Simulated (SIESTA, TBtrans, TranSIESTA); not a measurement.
# 7 atomic layers of Ge(001) between NiSi2(001) leads (relaxed at zero bias, lead layers held): electron transport, part 3 of 4

A study of how the conductance of 7 atomic layers of Ge(001) between NiSi2(001) leads (relaxed at zero bias, lead layers held) changes with the level of theory. The current runs along the third cell vector; the first and last atoms are layers of the leads.

SIESTA 5.4.2, TranSIESTA 5.4.2 and TBtrans 5.4.2; PBE, numerical atomic orbitals (DZP), PseudoDojo norm-conserving files converted to PSML; other levels are named step by step (the session's first sound run).

So far, conductance (G₀): step 5 (transmission at zero bias) 0.175. Also open channels of the lead: step 5 0.984.

### Step 6. The junction at zero bias, case periodic cell

This step: PBE, numerical atomic orbitals (DZP), PseudoDojo norm-conserving files converted to PSML; periodic run of the junction (SIESTA 5.4.2).

Changed here: periodic cell. A periodic run needs no contour and no self-energies in its cycle; at zero bias it agrees with the open one where the leads screen well.

File DEV.fdf:

```
SystemLabel DEV
NumberOfAtoms 45
NumberOfSpecies 3
%block ChemicalSpeciesLabel
  1 28 Ni
  2 14 Si
  3 32 Ge
%endblock ChemicalSpeciesLabel
LatticeConstant 1.0 Ang
%block LatticeVectors
  3.846661 0.000000 0.000000
  0.000000 3.846661 0.000000
  0.000000 0.000000 44.632000
%endblock LatticeVectors
AtomicCoordinatesFormat Ang
%block AtomicCoordinatesAndAtomicSpecies
  0.000000 0.000000 0.680000 1
  1.923330 0.000000 2.040000 2
  0.000000 1.923330 2.040000 2
  1.923330 1.923330 3.400000 1
  1.923330 0.000000 4.760000 2
  0.000000 1.923330 4.760000 2
  0.000000 0.000000 6.120000 1
  1.923330 0.000000 7.480000 2
  0.000000 1.923330 7.480000 2
  1.923330 1.923330 8.840000 1
  1.923330 0.000000 10.200000 2
  0.000000 1.923330 10.200000 2
  -0.000000 -0.000000 11.502927 1
  1.923330 0.000000 12.801084 2
  -0.000000 1.923330 12.805915 2
  1.923331 1.923331 14.120842 1
  1.923332 0.000002 15.344255 2
  0.000000 1.923330 15.506596 2
  0.000000 -0.000001 17.119280 3
  1.923330 -0.000000 18.728407 3
  1.923330 1.923330 20.188045 3
  -0.000001 1.923329 21.635857 3
  -0.000013 -0.000002 23.085093 3
  1.923320 -0.000000 24.545662 3
  1.923330 1.923330 26.160040 3
  1.923330 -0.000000 27.955694 2
  -0.000000 1.923330 27.791296 2
  -0.000000 -0.000000 29.190030 1
  1.923330 -0.000000 30.523283 2
  -0.000000 1.923330 30.525308 2
  1.923330 1.923331 31.835173 1
  1.923330 -0.000000 33.142182 2
  -0.000000 1.923331 33.148925 2
  0.000000 0.000000 34.432000 1
  1.923330 0.000000 35.792000 2
  0.000000 1.923330 35.792000 2
  1.923330 1.923330 37.152000 1
  1.923330 0.000000 38.512000 2
  0.000000 1.923330 38.512000 2
  0.000000 0.000000 39.872000 1
  1.923330 0.000000 41.232000 2
  0.000000 1.923330 41.232000 2
  1.923330 1.923330 42.592000 1
  1.923330 0.000000 43.952000 2
  0.000000 1.923330 43.952000 2
%endblock AtomicCoordinatesAndAtomicSpecies
XC.Functional GGA
XC.Authors PBE
PAO.BasisSize DZP
PAO.EnergyShift 0.01 Ry
PAO.SplitNorm 0.15
Mesh.Cutoff 300 Ry
ElectronicTemperature 300 K
Spin non-polarized
MaxSCFIterations 200
SCF.MustConverge true
SCF.DM.Tolerance 0.0001
SCF.H.Tolerance 0.001 eV
SCF.Mixer.Method Pulay
SCF.Mixer.Weight 0.05
SCF.Mixer.History 10
WriteMullikenPop 1
%block kgrid.MonkhorstPack
  8 0 0 0.0
  0 8 0 0.0
  0 0 2 0.0
%endblock kgrid.MonkhorstPack
%block TS.Elecs
  Left
  Right
%endblock TS.Elecs
%block TS.Elec.Left
  HS ELEC.TSHS
  DM-init bulk
  chemical-potential Left
  semi-inf-direction -A3
  electrode-position 1
  bulk true
  Eta 0.0001 eV
  Out-of-core true
  tbt.Out-of-core false
%endblock TS.Elec.Left
%block TS.Elec.Right
  HS ELEC.TSHS
  DM-init bulk
  chemical-potential Right
  semi-inf-direction +A3
  electrode-position end -1
  bulk true
  Eta 0.0001 eV
  Out-of-core true
  tbt.Out-of-core false
%endblock TS.Elec.Right
%block TS.ChemPots
  Left
  Right
%endblock TS.ChemPots
%block TS.ChemPot.Left
  mu V/2
  contour.eq
    begin
      C-Left
      T-Left
    end
%endblock TS.ChemPot.Left
%block TS.Contour.C-Left
  part circle
  from -130.0 eV + V/2 to -10 kT + V/2
  points 40
  method g-legendre
%endblock TS.Contour.C-Left
%block TS.Contour.T-Left
  part tail
  from prev to inf
  points 10
  method g-fermi
%endblock TS.Contour.T-Left
%block TS.ChemPot.Right
  mu -V/2
  contour.eq
    begin
      C-Right
      T-Right
    end
%endblock TS.ChemPot.Right
%block TS.Contour.C-Right
  part circle
  from -130.0 eV - V/2 to -10 kT - V/2
  points 40
  method g-legendre
%endblock TS.Contour.C-Right
%block TS.Contour.T-Right
  part tail
  from prev to inf
  points 10
  method g-fermi
%endblock TS.Contour.T-Right
TS.Elecs.Neglect.Principal true
TS.Contours.Eq.Pole 2.5 eV
%block TS.Contours.nEq
  neq
%endblock TS.Contours.nEq
%block TS.Contour.nEq.neq
  part line
  from -|V|/2 - 5 kT to |V|/2 + 5 kT
  delta 0.02 eV
  method mid-rule
%endblock TS.Contour.nEq.neq
Diag.ParallelOverK true
SaveElectrostaticPotential true
DM.UseSaveDM true
SolutionMethod diagon
TS.HS.Save true
```

Run with:

```bash
OMP_NUM_THREADS=1 mpirun -n 8 siesta DEV.fdf > periodic.scf0.out
```

The log of the run:

```text
[...]
initatomlists: Number of atoms, orbitals, and projectors:     45   692   810
siesta: k-grid: Number of k-points = 77
Attempting to read DM from file... Failed...
InitMesh: MESH = 48 x 48 x 480 = 1105920
[...]
iscf     Eharris(eV)        E_KS(eV)     FreeEng(eV)     dDmax    Ef(eV) dHmax(eV)
[...]
scf:   26   -74779.963564   -74779.963564   -74779.994539  0.000099 -3.668666  0.004370
   scf:   27   -74779.963562   -74779.963563   -74779.994540  0.000036 -3.668619  0.002306
   scf:   28   -74779.963561   -74779.963562   -74779.994540  0.000048 -3.668534  0.001279
   scf:   29   -74779.963563   -74779.963563   -74779.994541  0.000029 -3.668491  0.000915
[...]
SCF Convergence by DM+H criterion
max |DM_out - DM_in|         :     0.0000286150
max |H_out - H_in|      (eV) :     0.0009147587
SCF cycle converged after 29 iterations
siesta:         Total =  -74779.963563
siesta:         Fermi =      -3.668491
Job completed
```

Wall time 6.7 min (8 MPI ranks of Arm Neoverse V2, shared host); peak memory 3.1 GiB.

Counted from each run's Fermi level, the end layer's on-site energies lie 0.035 eV from those of the bulk electrode, a small step on average.

### Step 7. T(E) at 0 V, case periodic cell

This step: PBE, numerical atomic orbitals (DZP), PseudoDojo norm-conserving files converted to PSML; Hamiltonian of the periodic cell between leads' self-energies (TBtrans 5.4.2).

File TBT.fdf:

```
TS.Voltage 0 eV
TBT.HS DEV.TSHS
%block TBT.k
  14 0 0 0.0
  0 14 0 0.0
  0 0 1 0.0
%endblock TBT.k
%block TBT.Contour.line
  from -0.62 eV to 0.62 eV
  delta 0.04 eV
  method mid-rule
%endblock TBT.Contour.line
TBT.T.Bulk true
TBT.DOS.Gf true
TBT.T.Eig 0
TBT.Elecs.Eta 0.0001 eV
%include DEV.fdf
```

Run with:

```bash
OMP_NUM_THREADS=1 mpirun -n 8 tbtrans TBT.fdf > periodic.tbt0.out
```

The log of the run:

```text
[set-up: chosen lines alone; mixer, timer, moment and ruler lines and repeats of a warning are left out throughout]
                           *  WELCOME TO TBtrans  *
reinit: Reading from file TBT.fdf
reinit: System Label: DEV
tbt: Number of transport k-points = 100
tbt: Electronic temperature (reference)             =  300.0000 K
tbt: No applied bias
tbt:           >> Electrodes <<
tbt: >> Left
tbt:   Chemical shift                               =    0.000000 eV
tbt:   Electronic temperature                       =  300.000000 K
[...]
tbt:   Electronic temperature                       =  300.000000 K
tbt:   Electrode self-energy imaginary Eta          =  0.1000E-03 eV
ts:              >> TBtrans contour <<
 Left principal cell is perfect!
 Right principal cell is perfect!
Region (21): [A]-device
  [ 13 -- 33 ]
  [ 1 -- 12 ]
  [ 13 -- 19 ]
  [ 34 -- 45 ]
  [ 26 -- 33 ]
Region (4): [TRI] device region
tbt: [memory] sum of electrode and sparse: 26.381 MB
tbt: Estimated file size of DEV.TBT.nc: 8.229 MB
[...]
Currents (ensure entire Fermi function window):
Left -> Right, V [V] / I [A]:  0.00000     V /  0.00000     A
Left -> Right, V [V] / P [W]:  0.00000     V /  0.00000     W
```

Wall time 2.7 min (8 MPI ranks); peak memory 0.57 GiB.

One spin. The transmission by energy, zero at the Fermi level:

| energy (eV) | transmission |
| --- | --- |
| -0.600 | 0.239 |
| -0.560 | 0.230 |
| -0.520 | 0.218 |
| -0.480 | 0.202 |
| -0.440 | 0.201 |
| -0.400 | 0.173 |
| -0.360 | 0.154 |
| -0.320 | 0.137 |
| -0.280 | 0.123 |
| -0.240 | 0.170 |
| -0.200 | 0.213 |
| -0.160 | 0.262 |
| -0.120 | 0.202 |
| -0.080 | 0.190 |
| -0.040 | 0.195 |
| 0.000 | 0.162 |
| 0.040 | 0.165 |
| 0.080 | 0.176 |
| 0.120 | 0.181 |
| 0.160 | 0.196 |
| 0.200 | 0.184 |
| 0.240 | 0.188 |
| 0.280 | 0.178 |
| 0.320 | 0.215 |
| 0.360 | 0.203 |
| 0.400 | 0.212 |
| 0.440 | 0.208 |
| 0.480 | 0.182 |
| 0.520 | 0.215 |
| 0.560 | 0.208 |
| 0.600 | 0.233 |

The conductance is 0.175 G0, within 0.5 % of that of the case PBE, DZP. Per area that is a resistance of 0.0109 Ω µm², or 9.00 fΩ m² once the contact resistance of the lead's 0.9904 channels (thermal mean) is taken off.

### Step 8. The junction at zero bias, case basis SZP, periodic cell

This step: PBE, numerical atomic orbitals (SZP), PseudoDojo norm-conserving files converted to PSML; periodic run of the junction (SIESTA 5.4.2).

Changed here: basis SZP, periodic cell. A smaller basis is cheaper as a rule and a larger one more complete; the conductance shows what that is worth. The electrode was run again at this level first.

DEV.fdf, as its differences from that of step 6:

```diff
@@ -64,3 +64,3 @@
 XC.Authors PBE
-PAO.BasisSize DZP
+PAO.BasisSize SZP
 PAO.EnergyShift 0.01 Ry
```

Run with:

```bash
OMP_NUM_THREADS=1 mpirun -n 8 siesta DEV.fdf > szp.scf0.out
```

The log of the run:

```text
[...]
initatomlists: Number of atoms, orbitals, and projectors:     45   488   810
siesta: k-grid: Number of k-points = 77
Attempting to read DM from file... Failed...
InitMesh: MESH = 48 x 48 x 480 = 1105920
[...]
iscf     Eharris(eV)        E_KS(eV)     FreeEng(eV)     dDmax    Ef(eV) dHmax(eV)
[...]
scf:   28   -74768.776230   -74768.776230   -74768.806687  0.000075 -3.620625  0.001326
   scf:   29   -74768.776229   -74768.776229   -74768.806688  0.000028 -3.620593  0.001223
   scf:   30   -74768.776228   -74768.776229   -74768.806688  0.000023 -3.620545  0.001468
   scf:   31   -74768.776227   -74768.776228   -74768.806688  0.000022 -3.620511  0.000708
[...]
SCF Convergence by DM+H criterion
max |DM_out - DM_in|         :     0.0000220047
max |H_out - H_in|      (eV) :     0.0007076763
SCF cycle converged after 31 iterations
siesta:         Total =  -74768.776228
siesta:         Fermi =      -3.620511
Job completed
```

Elapsed: 3 min, on 8 MPI ranks; peak memory 2.6 GiB.

Counted from each run's Fermi level, the end layer's on-site energies lie 0.058 eV from those of the bulk electrode, a step that scatters a little. The largest force on an atom between the electrode layers is 0.52 eV/Å.

### Step 9. T(E) at 0 V, case basis SZP, periodic cell

This step: PBE, numerical atomic orbitals (SZP), PseudoDojo norm-conserving files converted to PSML; Hamiltonian of the periodic cell between leads' self-energies (TBtrans 5.4.2).

TBT.fdf is that of step 7.

Run with:

```bash
OMP_NUM_THREADS=1 mpirun -n 8 tbtrans TBT.fdf > szp.tbt0.out
```

The log of the run:

```text
[set-up: chosen lines alone; mixer, timer, moment and ruler lines and repeats of a warning are left out throughout]
                           *  WELCOME TO TBtrans  *
reinit: Reading from file TBT.fdf
reinit: System Label: DEV
tbt: Number of transport k-points = 100
tbt: Electronic temperature (reference)             =  300.0000 K
tbt: No applied bias
tbt:           >> Electrodes <<
tbt: >> Left
tbt:   Chemical shift                               =    0.000000 eV
tbt:   Electronic temperature                       =  300.000000 K
[...]
tbt:   Electronic temperature                       =  300.000000 K
tbt:   Electrode self-energy imaginary Eta          =  0.1000E-03 eV
ts:              >> TBtrans contour <<
 Left principal cell is perfect!
 Right principal cell is perfect!
Region (21): [A]-device
  [ 13 -- 33 ]
  [ 1 -- 12 ]
  [ 13 -- 19 ]
  [ 34 -- 45 ]
  [ 26 -- 33 ]
Region (4): [TRI] device region
tbt: [memory] sum of electrode and sparse: 17.527 MB
tbt: Estimated file size of DEV.TBT.nc: 5.816 MB
[...]
Currents (ensure entire Fermi function window):
Left -> Right, V [V] / I [A]:  0.00000     V /  0.00000     A
Left -> Right, V [V] / P [W]:  0.00000     V /  0.00000     W
```

It took 57 s on 8 MPI ranks; peak memory 0.46 GiB.

One spin. The transmission by energy, zero at the Fermi level:

```
energy (eV)  transmission
     -0.600         0.225
     -0.560         0.222
     -0.480         0.193
     -0.440         0.193
     -0.360         0.141
     -0.320         0.131
     -0.240         0.156
     -0.200         0.176
     -0.160         0.230
     -0.080         0.161
     -0.040         0.157
      0.000         0.180
      0.040         0.171
      0.080         0.195
      0.160         0.184
      0.200         0.177
      0.240         0.149
      0.320         0.180
      0.360         0.214
      0.400         0.215
      0.440         0.213
      0.480         0.188
      0.520         0.221
      0.560         0.198
      0.600         0.204
```

The conductance is 0.173 G0, 1.6 % under that of the case PBE, DZP. Per area that is a resistance of 0.0111 Ω µm², or 9.17 fΩ m² once the contact resistance of the lead's 1.003 channels (thermal mean) is taken off.

### Step 10. The junction at zero bias, case functional LDA, periodic cell

This step: LDA, numerical atomic orbitals (DZP), PseudoDojo norm-conserving files converted to PSML; periodic run of the junction (SIESTA 5.4.2).

Changed here: functional LDA, periodic cell. The functional moves the levels of the channel against the Fermi level. The electrode was run again at this level first.

DEV.fdf, as its differences from that of step 8:

```diff
@@ -62,5 +62,5 @@
 %endblock AtomicCoordinatesAndAtomicSpecies
-XC.Functional GGA
-XC.Authors PBE
-PAO.BasisSize SZP
+XC.Functional LDA
+XC.Authors PW92
+PAO.BasisSize DZP
 PAO.EnergyShift 0.01 Ry
```

Run with:

```bash
OMP_NUM_THREADS=1 mpirun -n 8 siesta DEV.fdf > lda.scf0.out
```

The log of the run:

```text
[...]
initatomlists: Number of atoms, orbitals, and projectors:     45   692   810
siesta: k-grid: Number of k-points = 77
Attempting to read DM from file... Failed...
InitMesh: MESH = 48 x 48 x 480 = 1105920
[...]
iscf     Eharris(eV)        E_KS(eV)     FreeEng(eV)     dDmax    Ef(eV) dHmax(eV)
[...]
scf:   28   -74749.591624   -74749.591620   -74749.625749  0.000090 -3.938679  0.001532
   scf:   29   -74749.591621   -74749.591620   -74749.625749  0.000024 -3.938654  0.001047
   scf:   30   -74749.591623   -74749.591622   -74749.625749  0.000037 -3.938647  0.001042
   scf:   31   -74749.591621   -74749.591621   -74749.625749  0.000021 -3.938636  0.000603
[...]
SCF Convergence by DM+H criterion
max |DM_out - DM_in|         :     0.0000209215
max |H_out - H_in|      (eV) :     0.0006033810
SCF cycle converged after 31 iterations
siesta:         Total =  -74749.591621
siesta:         Fermi =      -3.938636
Job completed
```

It took 7 min on 8 MPI ranks; peak memory 3.1 GiB.

Counted from each run's Fermi level, the end layer's on-site energies lie 0.027 eV from those of the bulk electrode, a small step on average.

### Step 11. T(E) at 0 V, case functional LDA, periodic cell

This step: LDA, numerical atomic orbitals (DZP), PseudoDojo norm-conserving files converted to PSML; Hamiltonian of the periodic cell between leads' self-energies (TBtrans 5.4.2).

TBT.fdf is that of step 9.

Run with:

```bash
OMP_NUM_THREADS=1 mpirun -n 8 tbtrans TBT.fdf > lda.tbt0.out
```

The log of the run:

```text
[set-up: chosen lines alone; mixer, timer, moment and ruler lines and repeats of a warning are left out throughout]
                           *  WELCOME TO TBtrans  *
reinit: Reading from file TBT.fdf
reinit: System Label: DEV
tbt: Number of transport k-points = 100
tbt: Electronic temperature (reference)             =  300.0000 K
tbt: No applied bias
tbt:           >> Electrodes <<
tbt: >> Left
tbt:   Chemical shift                               =    0.000000 eV
tbt:   Electronic temperature                       =  300.000000 K
[...]
tbt:   Electronic temperature                       =  300.000000 K
tbt:   Electrode self-energy imaginary Eta          =  0.1000E-03 eV
ts:              >> TBtrans contour <<
 Left principal cell is perfect!
 Right principal cell is perfect!
Region (21): [A]-device
  [ 13 -- 33 ]
  [ 1 -- 12 ]
  [ 13 -- 19 ]
  [ 34 -- 45 ]
  [ 26 -- 33 ]
Region (4): [TRI] device region
tbt: [memory] sum of electrode and sparse: 26.338 MB
tbt: Estimated file size of DEV.TBT.nc: 8.229 MB
[...]
Currents (ensure entire Fermi function window):
Left -> Right, V [V] / I [A]:  0.00000     V /  0.00000     A
Left -> Right, V [V] / P [W]:  0.00000     V /  0.00000     W
```

The job ended after 2.8 min (8 MPI ranks; peak memory 0.57 GiB).

One spin. Table of transmission by energy, zero at the Fermi level:

```
energy (eV)  transmission
     -0.600         0.257
     -0.560         0.237
     -0.480         0.218
     -0.440         0.209
     -0.360         0.149
     -0.320         0.136
     -0.240         0.177
     -0.200         0.247
     -0.160         0.245
     -0.080         0.195
     -0.040         0.179
      0.000         0.169
      0.040         0.166
      0.080         0.187
      0.160         0.202
      0.200         0.196
      0.240         0.196
      0.320         0.227
      0.360         0.214
      0.400         0.227
      0.440         0.205
      0.480         0.233
      0.560         0.218
      0.600         0.256
```

The conductance is 0.175 G0, within 0.5 % of that of the case PBE, DZP. Per area that is a resistance of 0.0109 Ω µm², or 8.99 fΩ m² once the contact resistance of the lead's 1.008 channels (thermal mean) is taken off.

### Step 12. Self-consistent junction, 0 V (run 2)

This step: PBE, numerical atomic orbitals (DZP), PseudoDojo norm-conserving files converted to PSML; periodic run of the junction (SIESTA 5.4.2).

 The transverse mesh named in this case acts in the transmission step alone.

DEV.fdf, as its differences from that of step 10:

```diff
@@ -62,4 +62,4 @@
 %endblock AtomicCoordinatesAndAtomicSpecies
-XC.Functional LDA
-XC.Authors PW92
+XC.Functional GGA
+XC.Authors PBE
 PAO.BasisSize DZP
```

Run with:

```bash
OMP_NUM_THREADS=1 mpirun -n 8 siesta DEV.fdf > dense.scf0.out
```

The log of the run:

```text
[...]
initatomlists: Number of atoms, orbitals, and projectors:     45   692   810
siesta: k-grid: Number of k-points = 77
Attempting to read DM from file... Failed...
InitMesh: MESH = 48 x 48 x 480 = 1105920
[...]
iscf     Eharris(eV)        E_KS(eV)     FreeEng(eV)     dDmax    Ef(eV) dHmax(eV)
[...]
scf:   26   -74779.963564   -74779.963564   -74779.994539  0.000099 -3.668666  0.004370
   scf:   27   -74779.963562   -74779.963563   -74779.994540  0.000036 -3.668619  0.002306
   scf:   28   -74779.963561   -74779.963562   -74779.994540  0.000048 -3.668534  0.001279
   scf:   29   -74779.963563   -74779.963563   -74779.994541  0.000029 -3.668491  0.000915
[...]
SCF Convergence by DM+H criterion
max |DM_out - DM_in|         :     0.0000286150
max |H_out - H_in|      (eV) :     0.0009147587
SCF cycle converged after 29 iterations
siesta:         Total =  -74779.963563
siesta:         Fermi =      -3.668491
Job completed
```

The job ended after 6.7 min (8 MPI ranks; peak memory 3.1 GiB).

Counted from each run's Fermi level, the end layer's on-site energies lie 0.035 eV from those of the bulk electrode, a small step on average.

(Continued in part 4 of 4.)

[Logs are printed without paths, hosts, clocks, repeated set-up lines and the standing remarks that a program may print on its own settings, such as how far it seeks lower states.]

[Hosts, paths, dates, database ids (printed as entryN), source tags and the programs' standing remarks are cut or masked in the printed files.]

[The hand estimate by Mott's formula is printed only where it lies within 25 % of the full integral.]
